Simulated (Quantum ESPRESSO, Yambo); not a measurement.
# Excitons of BP (honeycomb monolayer): kernels and approximations, part 2 of 4

Aim: the absorption spectrum of BP (honeycomb monolayer) with electron-hole interaction, and what each part of the kernel does.

Quantum ESPRESSO 7.5 and Yambo 5.3.0; PBE and many-body steps on it, plane waves. Known limits of the many-body steps: not at the basis limit; bindings not settled in the k mesh.

So far. Step 4 (Screening and self-energy, 9×9×1 mesh, 62 bands …): The gap on the mesh goes from 0.90 eV to 1.93 eV, a correction of +1.04 eV. Step 5 (Excitons): The lowest state lies at 1.123 eV, 0.812 eV under the direct gap.

### Step 6. Levels from G0W0

This step: Bethe-Salpeter equation on PBE with G0W0 levels, plane waves, norm-conserving pseudopotentials.

Input file bse3.in:

```
optics
bss
bse
em1s
dipoles
rim_cut
rim_w
RandQpts= 3000000
RandGvec= 100 RL
CUTGeo= "slab z"
RandGvecW= 9 RL
Chimod= "HARTREE"
BSKmod= "SEX"
BSEmod= "resonant"
BSSmod= "d"
BSENGexx= 30 Ry
BSENGBlk= 6 Ry
% BSEQptR
 1 | 1 |
%
% BSEBands
 3 | 7 |
%
% BEnRange
 0 | 5 | eV
%
% BDmRange
 0.1 | 0.1 | eV
%
BEnSteps= 101
% BLongDir
 1 | 0 | 0 |
%
% BndsRnXs
 1 | 31 |
%
NGsBlkXs= 6 Ry
% LongDrXs
 1 | 1 | 0 |
%
KfnQPdb= "E < ./gw1/ndb.QP"
WRbsWF
```

Run with:

```sh
$ OMP_NUM_THREADS=1 mpirun -n 4 yambo -F bse3.in -J bse3,bse2_W -C bse3 > bse3.log
```

The log of the run:

```text
 Yambo, version 5.3.0

 [02] CORE Variables Setup
 =========================

  [... cell, symmetries and grids as in the set-up ...]

  [02.05] Energies & Occupations
  ==============================

  [X] === General ===
  [X] Electronic Temperature                        :  0.000000  0.000000 [eV K]
  [X] Bosonic    Temperature                        :  0.000000  0.000000 [eV K]
  [X] Finite Temperature mode                       : no
  [X] El. density                                   :  0.63917E+23 [cm-3]
  [X] Fermi Level                                   : -2.490658 [eV]

  [X] === Gaps and Widths ===
  [X] Conduction Band Min                           :  0.898579 [eV]
  [X] Valence Band Max                              :  0.000000 [eV]
  [X] Filled Bands                                  :   4
  [X] Empty Bands                                   :    5   62
  [X] Direct Gap                                    :  0.898579 [eV]
  [X] Direct Gap localized at k                     :  12
  [X] Indirect Gap                                  :  0.898579 [eV]
  [X] Indirect Gap between kpts                     :  12  12
  [X] Last valence band width                       :  2.750290 [eV]
  [X] 1st conduction band width                     :  3.404666 [eV]

 [03] Transferred momenta grid and indexing
 ==========================================

 IBZ Q-points                                      :  12
 BZ  Q-points                                      :   81

 K/Q-points units:
 rlu = crystal or reduced units; cc = cartesian coordinates; iku = interal k-units

 Q [ 1]         [rlu]:  0.000000  0.000000  0.000000
 Q [ 2]         [rlu]: -0.83707E-18  0.11111       0.0000
 Q [ 3]         [rlu]: -0.16741E-17  0.22222       0.0000
[...]
[K+QP] El. density                                :  0.63917E+23 [cm-3]
  [K+QP] Fermi Level                                : -0.365243 [eV]

  [K+QP] === Gaps and Widths ===
  [K+QP] Conduction Band Min                        :  1.934460 [eV]
  [K+QP] Valence Band Max                           :  0.000000 [eV]
  [K+QP] Filled Bands                               :   4
  [K+QP] Empty Bands                                :    5   62
  [K+QP] Direct Gap                                 :  1.934460 [eV]
  [K+QP] Direct Gap localized at k                  :  12
  [K+QP] Indirect Gap                               :  1.934460 [eV]
  [K+QP] Indirect Gap between kpts                  :  12  12
  [K+QP] Last valence band width                    :  2.924877 [eV]
  [K+QP] 1st conduction band width                  :  3.765124 [eV]

  [coarse-grid] Minimum Bare Gap        [ev]:  0.898579
  [coarse-grid] Minimum Gap Correction  [ev]:  1.035881

  Eqp @ K [ 1]
  -13.64858  -4.10098  -1.62869  -1.62866   4.30139   6.16678   6.16682   6.58566
  Eqp @ K [ 2]
  -13.52253  -3.95877  -2.59320  -1.99259   4.63337   5.70859   5.68967   5.78042
  Eqp @ K [ 3]
  -13.15581  -4.66847  -3.54313  -2.71681   5.07977   5.26867   6.77712   7.17573
[...]
Eqp @ K [ 8]
  -11.55609  -7.38356  -4.27566  -1.77617   3.59696   5.34258   7.33891   8.52645
  Eqp @ K [ 9]
  -10.90893  -8.34492  -4.47517  -0.93812   2.45940   5.20052   8.80845   9.21492

 [07] Dipoles
 ============

  [07.01] Setup: observables and procedures
  =========================================

  [WARNING] [r,Vnl^pseudo] included in position and velocity dipoles.

  [WARNING] In case H contains other non local terms, these are neglected

 [08] Static Dielectric Matrix
 =============================

    [09.01.05.03] Main kernel loop
    ==============================

    [09.01.05.04] Wave-Function Phases
    ==================================

    [BSE] WF phases found       :  85.83333 [o/o]

   [09.01.06] BSE solver(s) @q1
   ============================

   [09.01.07] Diago Solver @q1
   ===========================

 [12] Game Over & Game summary
```

This step gave:

```
transitions in the window                                      : 486
direct gap of the transition levels                            : 1.934 eV
lowest state                                                   : 1.123 eV
first strong exciton (over a fiftieth of the strongest listed) : 1.123 eV
binding of the lowest state below the direct gap               : 0.8117 eV
```

The lowest state lies at 1.123 eV, 0.812 eV under the direct gap.

Sheet polarisability (bohr); field along x; broadening 0.1 eV; transition window only. Limits: finite bands, cutoff and mesh; exciton not shown settled in the k mesh. Im polarisability of the sheet against photon energy; read off at these points:

```
photon energy (eV)    BSE  no electron-hole interaction
              0.00  0.397                         0.139
              0.15  0.512                         0.159
              0.25  0.620                         0.175
              0.40  0.869                         0.205
              0.55   1.32                         0.244
              0.70   2.29                         0.297
              0.80   3.71                         0.344
              0.95   10.3                         0.440
              1.10   38.7                         0.589
              1.20   25.6                         0.738
              1.35   6.92                          1.11
              1.50   3.13                          1.90
              1.60   2.29                          3.03
              1.75   1.87                          8.14
              1.90   2.06                          31.6
              2.05   3.16                          15.3
              2.15   5.24                          6.52
              2.30   17.6                          2.81
              2.40   33.5                          1.98
              2.45   27.9                          1.74
              2.55   14.6                          1.48
              2.70   5.22                          1.43
              2.85   2.36                          1.76
              2.95   1.71                          2.32
              3.10   1.45                          4.63
              3.25   2.42                          14.8
              3.40   4.01                          33.4
              3.50   1.83                          15.1
              3.65  0.810                          4.74
              3.80  0.535                          2.52
              3.90  0.454                          2.18
              4.05  0.401                          3.27
              4.20  0.418                          8.26
              4.30  0.502                          4.32
              4.45   1.08                          1.49
              4.60   1.57                         0.836
              4.75  0.588                         0.612
              4.85  0.431                         0.554
              5.00  0.385                         0.574
```

### Step 7. Triplet (no exchange term)

This step: Bethe-Salpeter equation on PBE with a scissors shift, plane waves, norm-conserving pseudopotentials.

bse4.in, as its differences from bse3.in of step 6:

```diff
@@ -15,3 +15,3 @@
 BSSmod= "d"
-BSENGexx= 30 Ry
+BSENGexx= 1 RL
 BSENGBlk= 6 Ry
@@ -40,3 +40,5 @@
 %
-KfnQPdb= "E < ./gw1/ndb.QP"
+% KfnQP_E
+ 1.036 | 1.0 | 1.0 |
+%
 WRbsWF
```

Run with:

```sh
$ OMP_NUM_THREADS=1 mpirun -n 4 yambo -F bse4.in -J bse4,bse2_W -C bse4 > bse4.log
```

The log of the run:

```text
 Yambo, version 5.3.0

 [02] CORE Variables Setup
 =========================

  [... cell, symmetries and grids as in the set-up ...]

  [02.05] Energies & Occupations
  ==============================

  [X] === General ===
  [X] Electronic Temperature                        :  0.000000  0.000000 [eV K]
  [X] Bosonic    Temperature                        :  0.000000  0.000000 [eV K]
  [X] Finite Temperature mode                       : no
  [X] El. density                                   :  0.63917E+23 [cm-3]
  [X] Fermi Level                                   : -2.490658 [eV]

  [X] === Gaps and Widths ===
  [X] Conduction Band Min                           :  0.898579 [eV]
  [X] Valence Band Max                              :  0.000000 [eV]
  [X] Filled Bands                                  :   4
  [X] Empty Bands                                   :    5   62
  [X] Direct Gap                                    :  0.898579 [eV]
  [X] Direct Gap localized at k                     :  12
  [X] Indirect Gap                                  :  0.898579 [eV]
  [X] Indirect Gap between kpts                     :  12  12
  [X] Last valence band width                       :  2.750290 [eV]
  [X] 1st conduction band width                     :  3.404666 [eV]

 [03] Transferred momenta grid and indexing
 ==========================================

 IBZ Q-points                                      :  12
 BZ  Q-points                                      :   81

 K/Q-points units:
 rlu = crystal or reduced units; cc = cartesian coordinates; iku = interal k-units

 Q [ 1]         [rlu]:  0.000000  0.000000  0.000000
 Q [ 2]         [rlu]: -0.83707E-18  0.11111       0.0000
 Q [ 3]         [rlu]: -0.16741E-17  0.22222       0.0000
[...]
[K+QP] El. density                                :  0.63917E+23 [cm-3]
  [K+QP] Fermi Level                                :  0.000000 [eV]

  [K+QP] === Gaps and Widths ===
  [K+QP] Conduction Band Min                        :  1.934579 [eV]
  [K+QP] Valence Band Max                           :  0.000000 [eV]
  [K+QP] Filled Bands                               :   4
  [K+QP] Empty Bands                                :    5   62
  [K+QP] Direct Gap                                 :  1.934579 [eV]
  [K+QP] Direct Gap localized at k                  :  12
  [K+QP] Indirect Gap                               :  1.934579 [eV]
  [K+QP] Indirect Gap between kpts                  :  12  12
  [K+QP] Last valence band width                    :  2.750290 [eV]
  [K+QP] 1st conduction band width                  :  3.404666 [eV]

  [coarse-grid] Minimum Bare Gap        [ev]:  0.898579
  [coarse-grid] Minimum Gap Correction  [ev]:  1.036000

  Eqp @ K [ 1]
  -13.68553  -4.13792  -1.66563  -1.66563   4.79399   5.69217   5.69217   6.11102
  Eqp @ K [ 2]
  -13.49844  -3.93468  -2.56911  -2.00883   4.99087   5.39565   6.34294   6.43369
  Eqp @ K [ 3]
  -12.94711  -4.45977  -3.33443  -2.68955   4.71591   5.75675   6.67481   7.07341
[...]
Eqp @ K [ 8]
  -11.45008  -7.27755  -4.16965  -1.67766   3.55685   4.99498   7.74064   8.92819
  Eqp @ K [ 9]
  -10.79024  -8.22622  -4.35648  -0.89916   2.48799   4.86717   8.97606   9.38253

 [07] Dipoles
 ============

  [07.01] Setup: observables and procedures
  =========================================

  [WARNING] [r,Vnl^pseudo] included in position and velocity dipoles.

  [WARNING] In case H contains other non local terms, these are neglected

 [08] Static Dielectric Matrix
 =============================

    [09.01.05.03] Main kernel loop
    ==============================

    [09.01.05.04] Wave-Function Phases
    ==================================

    [BSE] WF phases found       :  85.83333 [o/o]

   [09.01.06] BSE solver(s) @q1
   ============================

   [09.01.07] Diago Solver @q1
   ===========================

 [12] Game Over & Game summary
```

The lowest triplet lies at 1.104 eV; without spin-orbit coupling triplets are dark, so no spectrum is read.

### Step 8. Beyond Tamm-Dancoff

bse5.in, as its differences from bse4.in of step 7:

```diff
@@ -13,5 +13,5 @@
 BSKmod= "SEX"
-BSEmod= "resonant"
+BSEmod= "coupling"
 BSSmod= "d"
-BSENGexx= 1 RL
+BSENGexx= 30 Ry
 BSENGBlk= 6 Ry
```

Run with:

```sh
$ OMP_NUM_THREADS=1 mpirun -n 4 yambo -F bse5.in -J bse5,bse2_W -C bse5 > bse5.log
```

The log of the run:

```text
 Yambo, version 5.3.0

 [02] CORE Variables Setup
 =========================

  [... cell, symmetries and grids as in the set-up ...]

  [02.05] Energies & Occupations
  ==============================

  [X] === General ===
  [X] Electronic Temperature                        :  0.000000  0.000000 [eV K]
  [X] Bosonic    Temperature                        :  0.000000  0.000000 [eV K]
  [X] Finite Temperature mode                       : no
  [X] El. density                                   :  0.63917E+23 [cm-3]
[...]
=========================================

  [WARNING] [r,Vnl^pseudo] included in position and velocity dipoles.

  [WARNING] In case H contains other non local terms, these are neglected

 [08] Static Dielectric Matrix
 =============================

    [09.01.05.03] Main kernel loop
    ==============================

    [09.01.05.04] Wave-Function Phases
    ==================================

    [BSE] WF phases found       :  85.83333 [o/o]

   [09.01.06] BSE solver(s) @q1
   ============================

   [09.01.07] Diago Solver @q1
   ===========================

   [WARNING] Parallel non-herm diag not yet implemented. Switching to LK

 [12] Game Over & Game summary
```

Numbers from this step:

- transitions in the window: 486
- direct gap of the transition levels: 1.935 eV
- lowest state: 1.122 eV
- first strong exciton (over a fiftieth of the strongest listed): 1.122 eV
- binding of the lowest state below the direct gap: 0.8129 eV

The lowest state lies at 1.122 eV, 0.813 eV under the direct gap.

### Step 9. Finite momentum (q 2)

bse6.in, as its differences from bse5.in of step 8:

```diff
@@ -13,3 +13,3 @@
 BSKmod= "SEX"
-BSEmod= "coupling"
+BSEmod= "resonant"
 BSSmod= "d"
@@ -18,3 +18,3 @@
 % BSEQptR
- 1 | 1 |
+ 2 | 2 |
 %
```

Run with:

```sh
$ OMP_NUM_THREADS=1 mpirun -n 4 yambo -F bse6.in -J bse6,bse2_W -C bse6 > bse6.log
```

The log of the run:

```text
 Yambo, version 5.3.0

 [02] CORE Variables Setup
 =========================

  [... cell, symmetries and grids as in the set-up ...]

  [02.05] Energies & Occupations
  ==============================

  [X] === General ===
  [X] Electronic Temperature                        :  0.000000  0.000000 [eV K]
  [X] Bosonic    Temperature                        :  0.000000  0.000000 [eV K]
  [X] Finite Temperature mode                       : no
  [X] El. density                                   :  0.63917E+23 [cm-3]
[...]
[07] Dipoles
 ============

  [07.01] Setup: observables and procedures
  =========================================

  [WARNING] [r,Vnl^pseudo] included in position and velocity dipoles.

  [WARNING] In case H contains other non local terms, these are neglected

 [08] Static Dielectric Matrix
 =============================

    [09.01.05.03] Main kernel loop
    ==============================

    [09.01.05.04] Wave-Function Phases
    ==================================

    [BSE] WF phases found       :  85.83333 [o/o]

   [09.01.06] BSE solver(s) @q2
   ============================

   [09.01.07] Diago Solver @q2
   ===========================

 [12] Game Over & Game summary
```

This step gave:

```
transitions in the window                                      : 486
lowest state                                                   : 1.768 eV
first strong exciton (over a fiftieth of the strongest listed) : 1.889 eV
```

The lowest state lies at 1.768 eV.

### Step 10. Finite momentum (q 3)

bse7.in, as its differences from bse6.in of step 9:

```diff
@@ -18,3 +18,3 @@
 % BSEQptR
- 2 | 2 |
+ 3 | 3 |
 %
```

Run with:

```sh
$ OMP_NUM_THREADS=1 mpirun -n 4 yambo -F bse7.in -J bse7,bse2_W -C bse7 > bse7.log
```

The log of the run:

```text
 Yambo, version 5.3.0

 [02] CORE Variables Setup
 =========================

  [... cell, symmetries and grids as in the set-up ...]

  [02.05] Energies & Occupations
  ==============================

  [X] === General ===
  [X] Electronic Temperature                        :  0.000000  0.000000 [eV K]
  [X] Bosonic    Temperature                        :  0.000000  0.000000 [eV K]
  [X] Finite Temperature mode                       : no
  [X] El. density                                   :  0.63917E+23 [cm-3]
[...]
[07] Dipoles
 ============

  [07.01] Setup: observables and procedures
  =========================================

  [WARNING] [r,Vnl^pseudo] included in position and velocity dipoles.

  [WARNING] In case H contains other non local terms, these are neglected

 [08] Static Dielectric Matrix
 =============================

    [09.01.05.03] Main kernel loop
    ==============================

    [09.01.05.04] Wave-Function Phases
    ==================================

    [BSE] WF phases found       :  85.83333 [o/o]

   [09.01.06] BSE solver(s) @q3
   ============================

   [09.01.07] Diago Solver @q3
   ===========================

 [12] Game Over & Game summary
```

Numbers from this step:

```
transitions in the window                                      : 486
lowest state                                                   : 2.371 eV
first strong exciton (over a fiftieth of the strongest listed) : 2.481 eV
```

The lowest state lies at 2.371 eV.

The Im polarisability of the sheet has structure finer than the step of the table below, so its rows give means over 0.2 eV, whole bins alone (the curve runs from 0 to 5 eV). Peaks (eV: height): BSE 4.85: 2.09; no electron-hole interaction 3.75: 1.40, 4.55: 1.09, 4.85: 1.63.

Sheet polarisability (bohr); longitudinal response along q; broadening 0.1 eV; transition window only; momentum transfer q number 3. Limits: finite bands, cutoff and mesh; exciton not shown settled in the k mesh. The Im polarisability of the sheet by photon energy; means over each step:

```
photon energy (eV)      BSE  no electron-hole interaction
               0.2  0.00730                        0.0112
               0.4  0.00783                        0.0120
               0.6  0.00845                        0.0129
               0.8  0.00919                        0.0140
               1.0   0.0101                        0.0151
               1.2   0.0112                        0.0165
               1.4   0.0126                        0.0182
               1.6   0.0146                        0.0201
               1.8   0.0175                        0.0225
               2.0   0.0223                        0.0256
               2.2   0.0335                        0.0296
               2.4   0.0784                        0.0352
               2.6    0.144                        0.0435
               2.8    0.176                        0.0576
               3.0    0.319                        0.0896
               3.2    0.314                         0.202
               3.4    0.278                         0.382
               3.6    0.195                         0.637
               3.8    0.314                          1.18
               4.0    0.367                          1.04
               4.2    0.291                         0.666
               4.4    0.228                         0.604
               4.6    0.415                         0.947
               4.8     1.49                          1.29
```

(Continued in part 3 of 4.)

[Paths, hosts, dates, memory and timing lines, banners, echoed tables and standing remarks are left out of the program output.]

[Logs are printed without paths, hosts, clocks, repeated set-up lines and the standing remarks that a program may print on its own settings, such as how far it seeks lower states.]

[Runs of the session that timed out or met a known fault of the program may be left out.]

[Hosts, paths, dates, database ids (printed as entryN), source tags and the programs' standing remarks are cut or masked in the printed files.]
